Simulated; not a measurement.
# Simulated STM of V(100)-(2x1)-Bi surface alloy, part 3 of 4

Aim: Tersoff-Hamann images and vacuum spectra of V(100)-(2x1)-Bi surface alloy.

Plane-wave DFT, PBEsol, built-in PAW (the session's first sound run).

So far, work function, upper face (eV): step 2 (relaxing the slab) 3.69; step 3 (band densities for the images) 3.68.

## (4) Another functional: hamiltonian.xc = "r2scan"

This step: plane-wave DFT, r2SCAN, built-in PAW; Tersoff-Hamann images, but for the change named below.

The geometry is kept and the functional is r2SCAN; other changes against the main runs: but for the change named below files and cutoff 420 → 500.

input.yaml

```yaml
crystal:
  lattice:
    - [6.04, 0.0, 0.0]
    - [0.0, 3.02, 0.0]
    - [0.0, 0.0, 23.34]
  atoms:
    - { symbol: V, position: [0.0, 0.0, 0.3641816624] }
    - { symbol: V, position: [0.5, 0.0, 0.3641816624] }
    - { symbol: V, position: [0.25, 0.5, 0.4288774636] }
    - { symbol: V, position: [0.75, 0.5, 0.4288774636] }
    - { symbol: V, position: [0.0, 0.0, 0.4861365956] }
    - { symbol: V, position: [0.5, 0.0, 0.4903000413] }
    - { symbol: V, position: [0.2366854773, 0.5, 0.5519677175] }
    - { symbol: V, position: [0.7633145227, 0.5, 0.5519677175] }
    - { symbol: V, position: [0.0, 0.0, 0.604042701] }
    - { symbol: Bi, position: [0.5, 0.0, 0.6334761409] }
kpoints:
  mp_grid: { grid: [10, 20, 1] }
hamiltonian:
  xc: r2scan
scf:
  occupations: { method: fermi_dirac, width: 0.05 }
  convergence: { dr2_threshold: 1.0e-09 }
  n_extra_bands: 22
efield:
  axis: 3
  dipole_correction: true
  ramp_position: 0.97
  ramp_width: 0.06
output:
  band_densities: [{ e_range: [-0.5, 0] }, { e_range: [0, 0.5] }]
  write_potential: true
  write_density: true
  volumetric_format: npy
```

The run is started by

```sh
> dft run input.yaml --threads 4 --pin off --max-ram 6144MiB --backend cpu --events-out ev --progress --plain --runs-dir out
```

Numbers of over 12 decimals in the logs are rounded to 6 here.

The log of the run:

```text
[...]
Crystal: 10 atoms, lattice volume = 425.740 Å³
Basis set: ecut = 500 eV, 10841 PW (Γ), exchange–correlation on 180×96×720 points (64 copies of the dense FFT grid, shifted against one another)
Bands: 88, of which v1, the nominal top of the filled ones, is band 66 counted from 1 (65 counted from 0)
Symmetry: 4 space group operations
[...]
k-points: 66 of 200
[...]
SCF iter   1: F=—  HF=-38659.950490 eV  |F-HF|=—  |Δ(HF+E_count)|=         —  Δρ=1.65e-2  dr2=6.39e0  dr2_τ=2.21e-1  ethr=1.77e-3  p=0.042 e·Å  D=1.80e-2 V/Å  ΔV_dip=-0.42 eV  dr2_dipole=2.30e0  V_vac-E_F(+/−)=3.33/3.75 eV  ⟨swp⟩=8.6  Hψ=25319  notcnv=0  defer=88
[...]
SCF iter  14: F=-38660.082916 eV  HF=-38660.082916 eV  |F-HF|=2.98e-10  |Δ(HF+E_count)|=   1.94e-9  Δρ=2.39e-7  dr2=5.44e-10  dr2_τ=1.04e-11  ethr=1.00e-12  p=0.027 e·Å  D=1.13e-2 V/Å  ΔV_dip=-0.26 eV  dr2_dipole=5.82e-11  V_vac-E_F(+/−)=3.61/3.87 eV  ⟨swp⟩=12.5  Hψ=20500  notcnv=0
SCF 1 converged in 14 iterations: F = -38660.082916 eV  dr2 = 5.44e-10
[...]
SCF converged after 14 iterations
Free energy (F): -38660.082916 eV
[...]
Internal energy: -38660.005005 eV  (E = F + TS)
E sigma→0 (E₀):  -38660.043961 eV
Entropy (-TS):   -0.077911 eV (-7.791 meV/atom)
Fermi energy:    3.331977 eV
Dipole field:    D = 0.011300 V/Å  (p = 0.026588 e·Å, saw-weighted, corrected)
Work function:   Φ+ = 3.6078 eV   Φ− = 3.8716 eV
[...]
--- Band table (eV; the first three rows and the last of 66) ---
  k-point 0: bands = [... 62 lower, 3.3289, 3.3957, 3.6041, 3.6057, 3.6188, 3.6653, 3.7231, 3.8688, ... 18 higher]
  k-point 1: bands = [... 62 lower, 3.3036, 3.4433, 3.4912, 3.5907, 3.6266, 3.6716, 3.7440, 3.8545, ... 18 higher]
  k-point 2: bands = [... 62 lower, 3.2357, 3.2645, 3.4360, 3.5769, 3.6360, 3.7584, 3.7677, 3.8101, ... 18 higher]
  k-point 65: bands = [... 62 lower, 2.4820, 2.5969, 2.7847, 2.8792, 3.0200, 3.5720, 3.6195, 3.7058, ... 18 higher]
--- Band densities, each state counted as filled ---
  window                                       electrons  max residual (eV)  cut levels
  e_range: [-0.5, 0]                            5.880000             4.2e-6           0
  e_range: [0, 0.5]                             7.010000             1.4e-4           0
```

It took 2.2 min on 4 threads of Intel Xeon Platinum 8375C at 2.90GHz (Ice Lake), shared host; peak memory 4.1 GiB; 8.6 min of CPU time.

This step gave:

| Property | Result |
| --- | --- |
| energy at zero smearing | -38660.0440 eV |
| work function, upper face | 3.608 eV |
| work function, lower face | 3.872 eV |
| dipole along the normal | 0.02659 e·Å |
| decay constant at -0.5 V | 1.179 Å⁻¹ |
| decay constant at +0.5 V | 1.063 Å⁻¹ |
| step between the vacuum levels | -0.2637 eV |

Tip height over the top atom over a1 and a2. Constant current at the density 4.735e-05 e/Å^3, sample bias -0.5 V.

Ten even steps from '_' (2.78 Å) to '@' (3.30 Å):
```
__________..--++##%%@@@@@@@@%%**==::..________
__________..--++##%%@@@@@@@@##**==::..________
__________..--++##%%@@@@@@%%##**==::..________
....______..--==**%%%%@@@@%%##++==::..____....
......____..::==**##%%%%%%%%**++--::..__......
::..........::==++####%%%%##**++--............
::::........::--++**######**++==::........::::
::::::........--==++**####**++--::........::::
::::::........::==++******++==--::......::::::
--::::........::--==++****++==--........::::--
----::::......::--==++++++++==::........::::--
----::::......::--==++++++==--::........::::--
----::::......::--==++++++++==::........::::--
--::::........::--==++****++==--........::::--
::::::........::==++******++==--::......::::::
::::::........--==++**####**++--::........::::
::::........::--++**######**++==::........::::
::..........::==++####%%%%##**++--............
......____..::==**##%%%%%%%%**++--::..__......
....______..--==**%%%%@@@@%%##++==::..____....
__________..--++##%%@@@@@@%%##**==::..________
__________..--++##%%@@@@@@@@##**==::..________
__________..--++##%%@@@@@@@@%%**==::..________
__________..--++##%%@@@@@@@@%%**==::..________
```
Columns: a1 from 0 to 0.978; rows upwards: a2 from 0 to 0.958.

Tip height over the top atom over a1 and a2. Constant current at the density 9.781e-05 e/Å^3, sample bias +0.5 V.

Values in Å, 12 rows by 16 columns, each cell a mean:
```
2.99 2.98 2.97 2.96 2.99 3.03 3.08 3.11 3.12 3.09 3.05 3.00 2.97 2.96 2.98 2.99
3.00 2.99 2.97 2.96 2.98 3.02 3.06 3.09 3.10 3.07 3.03 2.99 2.97 2.97 2.98 2.99
3.01 3.00 2.98 2.96 2.97 3.00 3.03 3.06 3.07 3.04 3.01 2.97 2.96 2.97 2.99 3.00
3.02 3.01 2.98 2.96 2.95 2.97 3.00 3.03 3.03 3.01 2.98 2.95 2.95 2.97 3.00 3.02
3.03 3.01 2.99 2.96 2.94 2.95 2.97 2.99 3.00 2.98 2.95 2.94 2.95 2.98 3.01 3.02
3.03 3.02 2.99 2.96 2.93 2.93 2.95 2.98 2.98 2.96 2.94 2.93 2.95 2.98 3.01 3.03
3.03 3.02 2.99 2.96 2.94 2.94 2.96 2.98 2.98 2.97 2.95 2.93 2.95 2.98 3.01 3.03
3.02 3.01 2.98 2.96 2.95 2.96 2.98 3.01 3.01 2.99 2.97 2.95 2.95 2.97 3.00 3.02
3.01 3.00 2.98 2.96 2.96 2.98 3.02 3.05 3.05 3.03 2.99 2.96 2.96 2.97 3.00 3.01
3.00 2.99 2.97 2.96 2.97 3.01 3.05 3.08 3.08 3.06 3.02 2.98 2.96 2.97 2.99 3.00
2.99 2.98 2.97 2.96 2.98 3.03 3.07 3.10 3.11 3.08 3.04 3.00 2.97 2.97 2.98 2.99
2.99 2.98 2.97 2.97 2.99 3.03 3.08 3.12 3.12 3.09 3.05 3.00 2.97 2.96 2.98 2.98
```
Columns: a1 from 0 to 0.978; rows upwards: a2 from 0 to 0.958.

The work function comes to 3.61 eV, -0.07 eV from the first level.

## (5) Another functional: hamiltonian.xc = "rpbe"

This step: plane-wave DFT, RPBE, built-in PAW; Tersoff-Hamann images, but for the change named below.

The geometry is kept and the functional is RPBE; other changes against the main runs: but for the change named below files.

input.yaml: that of step 4 with these lines changed.

```diff
@@ -19,3 +19,3 @@
 hamiltonian:
-  xc: r2scan
+  xc: rpbe
 scf:
```

The log of the run:

```text
[...]
Crystal: 10 atoms, lattice volume = 425.740 Å³
Basis set: ecut = 420 eV, 8285 PW (Γ)
Bands: 88, of which v1, the nominal top of the filled ones, is band 66 counted from 1 (65 counted from 0)
Symmetry: 4 space group operations
[...]
k-points: 66 of 200
[...]
SCF iter   1: F=—  HF=-38659.607284 eV  |F-HF|=—  |Δ(HF+E_count)|=         —  Δρ=1.06e-2  dr2=4.10e0  ethr=1.77e-3  p=0.042 e·Å  D=1.80e-2 V/Å  ΔV_dip=-0.42 eV  dr2_dipole=1.52e0  V_vac-E_F(+/−)=3.31/3.74 eV  ⟨swp⟩=8.8  Hψ=24832  notcnv=0  defer=74
[...]
SCF iter  13: F=-38659.532798 eV  HF=-38659.532798 eV  |F-HF|=4.37e-10  |Δ(HF+E_count)|=  1.75e-10  Δρ=1.99e-7  dr2=2.82e-10  ethr=1.00e-12  p=0.027 e·Å  D=1.13e-2 V/Å  ΔV_dip=-0.26 eV  dr2_dipole=2.41e-11  V_vac-E_F(+/−)=3.44/3.71 eV  ⟨swp⟩=12.1  Hψ=18216  notcnv=0
SCF 1 converged in 13 iterations: F = -38659.532798 eV  dr2 = 2.82e-10
[...]
SCF converged after 13 iterations
Free energy (F): -38659.532798 eV
[...]
Internal energy: -38659.442898 eV  (E = F + TS)
E sigma→0 (E₀):  -38659.487848 eV
Entropy (-TS):   -0.089899 eV (-8.990 meV/atom)
Fermi energy:    3.490299 eV
Dipole field:    D = 0.011335 V/Å  (p = 0.026668 e·Å, saw-weighted, corrected)
Work function:   Φ+ = 3.4435 eV   Φ− = 3.7081 eV
[...]
--- Band table (eV; the first three rows and the last of 66) ---
  k-point 0: bands = [... 62 lower, 3.4972, 3.5519, 3.7248, 3.7326, 3.7434, 3.7920, 3.8510, 3.9726, ... 18 higher]
  k-point 1: bands = [... 62 lower, 3.4699, 3.5858, 3.6344, 3.7205, 3.7519, 3.7957, 3.8657, 3.9626, ... 18 higher]
  k-point 2: bands = [... 62 lower, 3.3977, 3.4088, 3.5855, 3.7048, 3.7696, 3.8774, 3.9017, 3.9267, ... 18 higher]
  k-point 65: bands = [... 62 lower, 2.6925, 2.8341, 3.0086, 3.0826, 3.2625, 3.7487, 3.7658, 3.8169, ... 18 higher]
--- Band densities, each state counted as filled ---
  window                                       electrons  max residual (eV)  cut levels
  e_range: [-0.5, 0]                            6.510000             4.8e-6           0
  e_range: [0, 0.5]                             7.750000             6.6e-5           0
```

Elapsed: 69 s, on 4 threads; peak memory 2.9 GiB; 4.6 min of CPU time.

Numbers from this step:

```yaml
energy_at_zero_smearing: -38659.4878 eV
work_function_upper_face: 3.444 eV
work_function_lower_face: 3.708 eV
dipole_along_the_normal: 0.02667 e·Å
decay_constant_at_minus_0p5_v: 1.108 Å⁻¹
decay_constant_at_plus_0p5_v: 0.9976 Å⁻¹
step_between_the_vacuum_levels: -0.2645 eV
```

Tip height over the top atom over a1 and a2. Constant current at the density 6.401e-05 e/Å^3, sample bias -0.5 V.

Ten even steps from '_' (2.83 Å) to '@' (3.29 Å):
```
__________..--++##%%@@@@@@@@##**==::..________
__________..--++##%%@@@@@@%%##**==::__________
__________..--++**%%@@@@@@%%##++==::__________
__________..::==**##%%@@%%%%##++--::__________
....______..::==++##%%%%%%##**++--..______....
......____..::--++**########++==::..____......
........____..--==++**####**++--::..____......
::::....____..::--++******++==--..______....::
::::....______..--==++++++==--::..____....::::
::::::..______..::--==++++==--::..____....::::
::::::..______..::--======--::..______....::::
::::::..______..::--======--::..______....::::
::::::..______..::--======--::..______....::::
::::::..______..::--==++++==--::..____....::::
::::....______..--==++++++==--::..____....::::
::::....____..::--++******++==--..______....::
........____..--==++**####**++--::..____......
......____..::--++**########++==::..____......
....______..::==++##%%%%%%##**++--..______....
__________..::==**##%%@@%%%%##++--::__________
__________..--++**%%@@@@@@%%##++==::__________
__________..--++##%%@@@@@@%%##**==::__________
__________..--++##%%@@@@@@@@##**==::..________
__________..--++##%%@@@@@@@@%%**==::..________
```
Columns: a1 from 0 to 0.978; rows upwards: a2 from 0 to 0.958.

Tip height over the top atom over a1 and a2. Constant current at the density 1.297e-04 e/Å^3, sample bias +0.5 V.

Ten even steps from '_' (2.90 Å) to '@' (3.19 Å):
```
......__....--==**%%@@@@@@%%##++==::..........
......__....--==**%%@@@@@@%%##++--::..__......
............::==**##%%@@@@%%##++--::..__......
........__..::==++##%%@@%%%%**++--....__......
........__..::--++**%%%%%%##**==::..____......
::......____..--==**######**++==::..____......
::......____..::==++**####**++--::______....::
::::....____..::--++******++==::..______....::
::::....______..--==++**++++--::..______....::
::::....______..::==++++++==--::________..::::
::::....______..::--==++++==--..________..::::
::::....______..::--==++++==--..________..::::
::::....______..::--==++++==--..________..::::
::::....______..::==++++++==--::________..::::
::::....______..--==++**++++--::..______....::
::::....____..::--++******++==::..______....::
::......____..::==++**####**++--::______....::
::......____..--==**######**++==::..____......
........__..::--++**%%%%%%##**==::..____......
........__..::==++##%%@@%%%%**++--....__......
............::==**##%%@@@@%%##++--::..__......
......__....--==**%%@@@@@@%%##++--::..__......
......__....--==**%%@@@@@@%%##++==::..........
......__....--++**%%@@@@@@@@##++==::..........
```
Columns: a1 from 0 to 0.978; rows upwards: a2 from 0 to 0.958.

The work function comes to 3.44 eV, -0.23 eV from the first level.

## (6) Varying the input

This step: plane-wave DFT, PBEsol, built-in PAW; Tersoff-Hamann images.

A run with a changed input: it repeats the earlier run that gave the images with kpoints.mp_grid.grid from [10, 20, 1] to [3, 5, 1]; its output block differs too.

input.yaml: that of step 5 with these lines changed.

```diff
@@ -17,5 +17,5 @@
 kpoints:
-  mp_grid: { grid: [10, 20, 1] }
+  mp_grid: { grid: [3, 5, 1] }
 hamiltonian:
-  xc: rpbe
+  xc: pbesol
 scf:
```

The log of the run:

```text
[...]
Crystal: 10 atoms, lattice volume = 425.740 Å³
Basis set: ecut = 420 eV, 8285 PW (Γ)
Bands: 88, of which v1, the nominal top of the filled ones, is band 66 counted from 1 (65 counted from 0)
Symmetry: 4 space group operations
[...]
k-points: 6 of 15
[...]
SCF iter   1: F=—  HF=-38204.881422 eV  |F-HF|=—  |Δ(HF+E_count)|=         —  Δρ=1.20e-2  dr2=4.77e0  ethr=1.77e-3  p=0.042 e·Å  D=1.80e-2 V/Å  ΔV_dip=-0.42 eV  dr2_dipole=1.74e0  V_vac-E_F(+/−)=3.47/3.89 eV  ⟨swp⟩=8.8  Hψ=2268  notcnv=0  defer=6
[...]
SCF iter  14: F=-38204.778263 eV  HF=-38204.778263 eV  |F-HF|=3.86e-10  |Δ(HF+E_count)|=   2.14e-9  Δρ=3.53e-7  dr2=8.06e-10  ethr=1.00e-12  p=0.030 e·Å  D=1.26e-2 V/Å  ΔV_dip=-0.29 eV  dr2_dipole=2.00e-12  V_vac-E_F(+/−)=3.63/3.93 eV  ⟨swp⟩=10.8  Hψ=1752  notcnv=0
SCF 1 converged in 14 iterations: F = -38204.778263 eV  dr2 = 8.06e-10
[...]
SCF converged after 14 iterations
Free energy (F): -38204.778263 eV
[...]
Internal energy: -38204.699696 eV  (E = F + TS)
E sigma→0 (E₀):  -38204.738980 eV
Entropy (-TS):   -0.078566 eV (-7.857 meV/atom)
Fermi energy:    3.276902 eV
Dipole field:    D = 0.012618 V/Å  (p = 0.029687 e·Å, saw-weighted, corrected)
Work function:   Φ+ = 3.6329 eV   Φ− = 3.9274 eV
[...]
--- Band table (eV; the first three rows and the last of 6) ---
  k-point 0: bands = [... 62 lower, 3.2685, 3.3292, 3.5055, 3.5147, 3.5238, 3.5680, 3.6300, 3.7278, ... 18 higher]
  k-point 1: bands = [... 62 lower, 2.8642, 2.9894, 3.0123, 3.2704, 3.3671, 3.5229, 3.6133, 3.8260, ... 18 higher]
  k-point 2: bands = [... 62 lower, 2.8223, 2.8506, 2.9839, 3.0283, 3.3464, 3.5746, 3.6263, 3.9584, ... 18 higher]
  k-point 5: bands = [... 62 lower, 2.4974, 2.6109, 2.7610, 2.9147, 2.9815, 3.4016, 3.5648, 3.7028, ... 18 higher]
--- Band densities, each state counted as filled ---
  window                                       electrons  max residual (eV)  cut levels
  e_range: [-0.5, 0]                            6.666667             3.6e-6           0
  e_range: [0, 0.5]                             8.133333             1.4e-5           0
```

Run time: 7.6 s. Hardware: 4 threads; peak memory 1.2 GiB; 29 s of CPU time.

```
                                    quantity  this run  earlier run  difference
              work function, upper face (eV)     3.633        3.678      -0.045
              work function, lower face (eV)     3.927        3.926      0.0018
               dipole along the normal (e·Å)   0.02969      0.02494      0.0048
              decay constant at -0.5 V (Å⁻¹)     1.122        1.160      -0.037
corrugation at -0.5 V, setpoint from 3 Å (Å)    0.5228       0.4295       0.093
              decay constant at +0.5 V (Å⁻¹)     1.068        1.051       0.016
corrugation at +0.5 V, setpoint from 3 Å (Å)    0.2963       0.2797       0.017
```

What moves beyond 0.01 in its unit (for the dipole 0.5 % and 5e-5 e·Å, for corrugations under 0.1 Å a tenth of their size): dipole along the normal (+0.00475 e·Å), corrugation at -0.5 V, setpoint from 3 Å (+0.0933 Å), work function, upper face (-0.0454 eV), decay constant at -0.5 V (-0.0375 Å⁻¹) and corrugation at +0.5 V, setpoint from 3 Å (+0.0166 Å), among others.

The change shows in the results, which are not taken further.

[end of part 3 of 4]

[Logs are printed without paths, hosts, clocks, repeated set-up lines and the standing remarks that a program may print on its own settings, such as how far it seeks lower states.]

[Hosts, paths, dates, database ids (printed as entryN), source tags and the programs' standing remarks are cut or masked in the printed files.]
